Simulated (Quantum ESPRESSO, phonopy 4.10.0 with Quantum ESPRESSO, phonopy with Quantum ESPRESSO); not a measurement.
# C, 4 layers: zone-centre modes from displaced atoms, part 2 of 2

Is this structure of C, 4 layers stable at the zone centre?

Quantum ESPRESSO 7.5; DFT PBEsol+D3(BJ), plane waves, GBRV ultrasoft pseudopotentials (first level; the others are named where they enter).

So far. Step 4 (From forces to phonons, Quantum ESPRESSO PBEsol+D3(BJ) …): The lowest optical mode at Γ lies at 14 cm⁻¹. The 9 lowest optical modes, in which whole layers slide or breathe, lie at 14, 26, 35, 46, 86 and 110 cm⁻¹.

### 7. Force constants by phonopy, Quantum ESPRESSO PBEsol+D2 (own cell)

Level of this step: DFT PBEsol+D2, plane waves, GBRV ultrasoft pseudopotentials (phonopy 4.10.0 with Quantum ESPRESSO).

Input file phonons.py:

```python
import numpy as np
import phonopy

ph = phonopy.load('phonopy_disp.yaml', produce_fc=False, is_nac=False)
f = np.load('forces.npy')
ph.forces = f - f.mean(axis=1, keepdims=True)
ph.produce_force_constants()
ph.symmetrize_force_constants()
ph.run_qpoints([[0, 0, 0]])
print('THz', np.round(ph.qpoints.frequencies[0], 3))
ph.set_irreps([0, 0, 0], degeneracy_tolerance=0.05)
ph.show_irreps()
```

Started as:

```bash
> python phonons.py
```

Log:

```text
THz [-0.     0.     0.     0.652  0.652  1.229  1.229  1.634  1.634  2.197
  4.088  5.318 25.846 25.991 26.162 26.17  47.308 47.308 47.308 47.308
 47.627 47.627 47.727 47.727]

-------------------------------
  Irreducible representations
-------------------------------
q-point: [0. 0. 0.]
Point group: -3m
Point group at q-point: -3m

Original rotation matrices:

     1         2         3         4         5         6
 --------  --------  --------  --------  --------  --------
  1  0  0  -1  0  0   0 -1  0   0  1  0  -1  1  0   1 -1  0
  0  1  0   0 -1  0   1 -1  0  -1  1  0  -1  0  0   1  0  0
  0  0  1   0  0 -1   0  0  1   0  0 -1   0  0  1   0  0 -1

     7         8         9        10        11        12
 --------  --------  --------  --------  --------  --------
  0  1  0   0 -1  0   1 -1  0  -1  1  0  -1  0  0   1  0  0
  1  0  0  -1  0  0   0 -1  0   0  1  0  -1  1  0   1 -1  0
  0  0 -1   0  0  1   0  0 -1   0  0  1   0  0 -1   0  0  1

Transformation matrix:

 1.000  0.000  0.000
 0.000  1.000  0.000
 0.000  0.000  1.000

Rotation matrices after transformation matrix:

     E         i        C3        S6        C3        S6
 --------  --------  --------  --------  --------  --------
  1  0  0  -1  0  0   0 -1  0   0  1  0  -1  1  0   1 -1  0
  0  1  0   0 -1  0   1 -1  0  -1  1  0  -1  0  0   1  0  0
  0  0  1   0  0 -1   0  0  1   0  0 -1   0  0  1   0  0 -1

    C2'       sgd       C2'       sgd       C2'       sgd
 --------  --------  --------  --------  --------  --------
  0  1  0   0 -1  0   1 -1  0  -1  1  0  -1  0  0   1  0  0
  1  0  0  -1  0  0   0 -1  0   0  1  0  -1  1  0   1 -1  0
  0  0 -1   0  0  1   0  0 -1   0  0  1   0  0 -1   0  0  1

Character table:

  1 (  -0.000): Not found. Try adjusting tolerance value in IRREPS.
    ( 3,   0.0) ( 3, 180.0) ( 0,   0.0) ( 0,   0.0) ( 0,   0.0) ( 0,   0.0)
    ( 1, 180.0) ( 1,   0.0) ( 1, 180.0) ( 1,   0.0) ( 1, 180.0) ( 1,   0.0)

  4 (   0.652): Eg
    ( 2,   0.0) ( 2,   0.0) ( 1, 180.0) ( 1, 180.0) ( 1, 180.0) ( 1, 180.0)
    ( 0,   0.0) ( 0,   0.0) ( 0,   0.0) ( 0,   0.0) ( 0,   0.0) ( 0,   0.0)

  6 (   1.229): Eu
    ( 2,   0.0) ( 2, 180.0) ( 1, 180.0) ( 1,   0.0) ( 1, 180.0) ( 1,   0.0)
    ( 0,   0.0) ( 0,   0.0) ( 0,   0.0) ( 0,   0.0) ( 0,   0.0) ( 0,   0.0)

  8 (   1.634): Eg
    ( 2,   0.0) ( 2,   0.0) ( 1, 180.0) ( 1, 180.0) ( 1, 180.0) ( 1, 180.0)
    ( 0,   0.0) ( 0,   0.0) ( 0,   0.0) ( 0,   0.0) ( 0,   0.0) ( 0,   0.0)

 10 (   2.197): A1g
    ( 1,   0.0) ( 1,   0.0) ( 1,   0.0) ( 1,   0.0) ( 1,   0.0) ( 1,   0.0)
    ( 1,   0.0) ( 1,   0.0) ( 1,   0.0) ( 1,   0.0) ( 1,   0.0) ( 1,   0.0)

 11 (   4.088): A2u
    ( 1,   0.0) ( 1, 180.0) ( 1,   0.0) ( 1, 180.0) ( 1,   0.0) ( 1, 180.0)
    ( 1, 180.0) ( 1,   0.0) ( 1, 180.0) ( 1,   0.0) ( 1, 180.0) ( 1,   0.0)

 12 (   5.318): A1g
    ( 1,   0.0) ( 1,   0.0) ( 1,   0.0) ( 1,   0.0) ( 1,   0.0) ( 1,   0.0)
    ( 1,   0.0) ( 1,   0.0) ( 1,   0.0) ( 1,   0.0) ( 1,   0.0) ( 1,   0.0)

 13 (  25.846): A1g
    ( 1,   0.0) ( 1,   0.0) ( 1,   0.0) ( 1,   0.0) ( 1,   0.0) ( 1,   0.0)
    ( 1,   0.0) ( 1,   0.0) ( 1,   0.0) ( 1,   0.0) ( 1,   0.0) ( 1,   0.0)

 14 (  25.991): A2u
    ( 1,   0.0) ( 1, 180.0) ( 1,   0.0) ( 1, 180.0) ( 1,   0.0) ( 1, 180.0)
    ( 1, 180.0) ( 1,   0.0) ( 1, 180.0) ( 1,   0.0) ( 1, 180.0) ( 1,   0.0)

 15 (  26.162): Not found. Try adjusting tolerance value in IRREPS.
    ( 2,   0.0) ( 0,   0.0) ( 2,   0.0) ( 0,   0.0) ( 2,   0.0) ( 0,   0.0)
    ( 0,   0.0) ( 2,   0.0) ( 0,   0.0) ( 2,   0.0) ( 0,   0.0) ( 2,   0.0)

 17 (  47.308): Not found. Try adjusting tolerance value in IRREPS.
    ( 4,   0.0) ( 0,   0.0) ( 2, 180.0) ( 0,   0.0) ( 2, 180.0) ( 0,   0.0)
    ( 0,   0.0) ( 0,   0.0) ( 0,   0.0) ( 0,   0.0) ( 0,   0.0) ( 0,   0.0)

 21 (  47.627): Eg
    ( 2,   0.0) ( 2,   0.0) ( 1, 180.0) ( 1, 180.0) ( 1, 180.0) ( 1, 180.0)
    ( 0,   0.0) ( 0,   0.0) ( 0,   0.0) ( 0,   0.0) ( 0,   0.0) ( 0,   0.0)

 23 (  47.727): Eu
    ( 2,   0.0) ( 2, 180.0) ( 1, 180.0) ( 1,   0.0) ( 1, 180.0) ( 1,   0.0)
    ( 0,   0.0) ( 0,   0.0) ( 0,   0.0) ( 0,   0.0) ( 0,   0.0) ( 0,   0.0)
```

Numbers from this step:

```
highest optical zone-centre mode (no LO-TO term) : 1592 cm⁻¹
lowest optical zone-centre mode                  : 21.75 cm⁻¹
```

No LO-TO term; unit eigenvectors of the mass-weighted matrix. Modes at Γ:

```
mode  frequency (cm⁻¹)
   1               0.0
   2               0.0
   3               0.0
   4              21.8
   5              21.8
   6              41.0
   7              41.0
   8              54.5
   9              54.5
  10              73.3
  11             136.4
  12             177.4
  13             862.1
  14             867.0
  15             872.7
  16             872.9
  17            1578.0
  18            1578.0
  19            1578.0
  20            1578.0
  21            1588.7
  22            1588.7
  23            1592.0
  24            1592.0
```

The highest optical mode goes from 1572 cm⁻¹ in the first level to 1592 cm⁻¹, in a cell 0.2 % smaller, which alone would push it that way. The 9 lowest optical modes, in which whole layers slide or breathe, lie at 22, 41, 55, 73, 136 and 177 cm⁻¹.

### 8. The two compared: Quantum ESPRESSO PBEsol+D3(BJ) GBRV ultrasoft 45 (own cell) and Quantum ESPRESSO PBEsol+D2 GBRV ultrasoft 45 (own cell)

Modes are matched by rank at each shared wavevector, so modes of unlike symmetry can be paired where their order differs.

Numbers from this step:

```yaml
root_mean_square_difference: 24.38 cm⁻¹
largest_difference: 67.19 cm⁻¹
```

The 12 of 21 modes that differ most. Frequencies side by side:

```
q (reciprocal lattice)  mode  Quantum ESPRESSO PBEsol+D3(BJ) GBRV ultrasoft 45 (own cell) (cm⁻¹)  Quantum ESPRESSO PBEsol+D2 GBRV ultrasoft 45 (own cell) (cm⁻¹)
                 0 0 0     8                                                               34.88                                                           54.51
                 0 0 0     9                                                               34.88                                                           54.51
                 0 0 0    10                                                               46.25                                                           73.28
                 0 0 0    11                                                               85.73                                                           136.4
                 0 0 0    12                                                               110.2                                                           177.4
                 0 0 0    17                                                                1557                                                            1578
                 0 0 0    18                                                                1557                                                            1578
                 0 0 0    19                                                                1557                                                            1578
                 0 0 0    20                                                                1557                                                            1578
                 0 0 0    21                                                                1570                                                            1589
                 0 0 0    23                                                                1572                                                            1592
                 0 0 0    24                                                                1572                                                            1592
```

The largest difference on the solved modes is 67.2 cm⁻¹, 4.3 % of the first level's highest frequency, between 110 and 177 cm⁻¹ as paired by rank.

### 9. All levels side by side

Results and cost are set side by side.

Optical modes at the zone centre, no LO-TO term; the CPU times of displaced-cell rows hold their relaxation where they had one. Levels:

```
                                                      level  volume (Å³/atom)  highest (cm⁻¹)  median (cm⁻¹)  lowest optical (cm⁻¹)  imaginary modes  CPU time (s)
Quantum ESPRESSO PBEsol+D3(BJ) GBRV ultrasoft 45 (own cell)              16.4            1572          872.1                   13.9                0          2467
    Quantum ESPRESSO PBEsol+D2 GBRV ultrasoft 45 (own cell)             16.36            1592            867                   21.8                0          2177
```

The highest mode spans 1571.5 to 1592.0 cm⁻¹ over the rows.

### 10. Results

```yaml
space_group_after_relaxation: P-3m1
highest_and_lowest_optical_mode_quantum_espresso_pbesol_d3_bj_gbrv_ultrasoft_45_own_cell: 1572 and 14 cm⁻¹
highest_and_lowest_optical_mode_quantum_espresso_pbesol_d2_gbrv_ultrasoft_45_own_cell: 1592 and 22 cm⁻¹
highest_optical_zone_centre_mode_no_lo_to_term_first_level: 1572 cm⁻¹
```

**Reading.** With Quantum ESPRESSO PBEsol+D3(BJ) the optical modes of C at the zone centre run from 14 to 1572 cm⁻¹, so it is stable at Γ. Each in its own relaxed cell, Quantum ESPRESSO PBEsol+D2 GBRV ultrasoft 45 misses Quantum ESPRESSO PBEsol+D3(BJ) GBRV ultrasoft 45 by 1.6 % of its highest frequency (root mean square). The rigid-layer modes lie at 14, 26, 35, 46, 86 and 110 cm⁻¹ with PBEsol+D3(BJ); 22, 41, 55, 73, 136 and 177 cm⁻¹ with PBEsol+D2. For D2 with PBEsol, pw.x's default scale, that of PBE, was used. Where modes are paired by rank, a crossing of modes can hide larger changes than these shares show. No row of the table has an imaginary mode at the zone centre; other wavevectors were not solved. These are harmonic frequencies at zero temperature: anharmonic shifts and linewidths and thermal expansion are left out. The sheet is repeated along c with vacuum between and no cut of the Coulomb interaction. In a metal the frequencies hang on the k mesh and the smearing, most of all near Kohn anomalies. The slab follows the bulk's usual stacking. Volumes include the vacuum, so their changes are changes of area.

Wall times in the study that this comes from, which may hold more runs than are used here (Quantum ESPRESSO, C, 8 atoms, k-mesh 12×12×1), all on 4 threads of Arm Neoverse V1, shared host:

| run | level | supercell | wall time |
| --- | --- | --- | --- |
| relax cell and atoms | PBEsol+D3(BJ) | – | 6.8 min |
| forces on displaced supercells | PBEsol+D3(BJ) | 1×1×1 | 3.5 min |
| forces on displaced supercells | PBEsol+D2 | 1×1×1 | 3.5 min |

[Host names and launcher messages were left out of these logs when they were recorded.]

[Logs are printed without paths, hosts, clocks, repeated set-up lines and the standing remarks that a program may print on its own settings, such as how far it seeks lower states.]

[Hosts, paths, dates, database ids (printed as entryN), source tags and the programs' standing remarks are cut or masked in the printed files.]
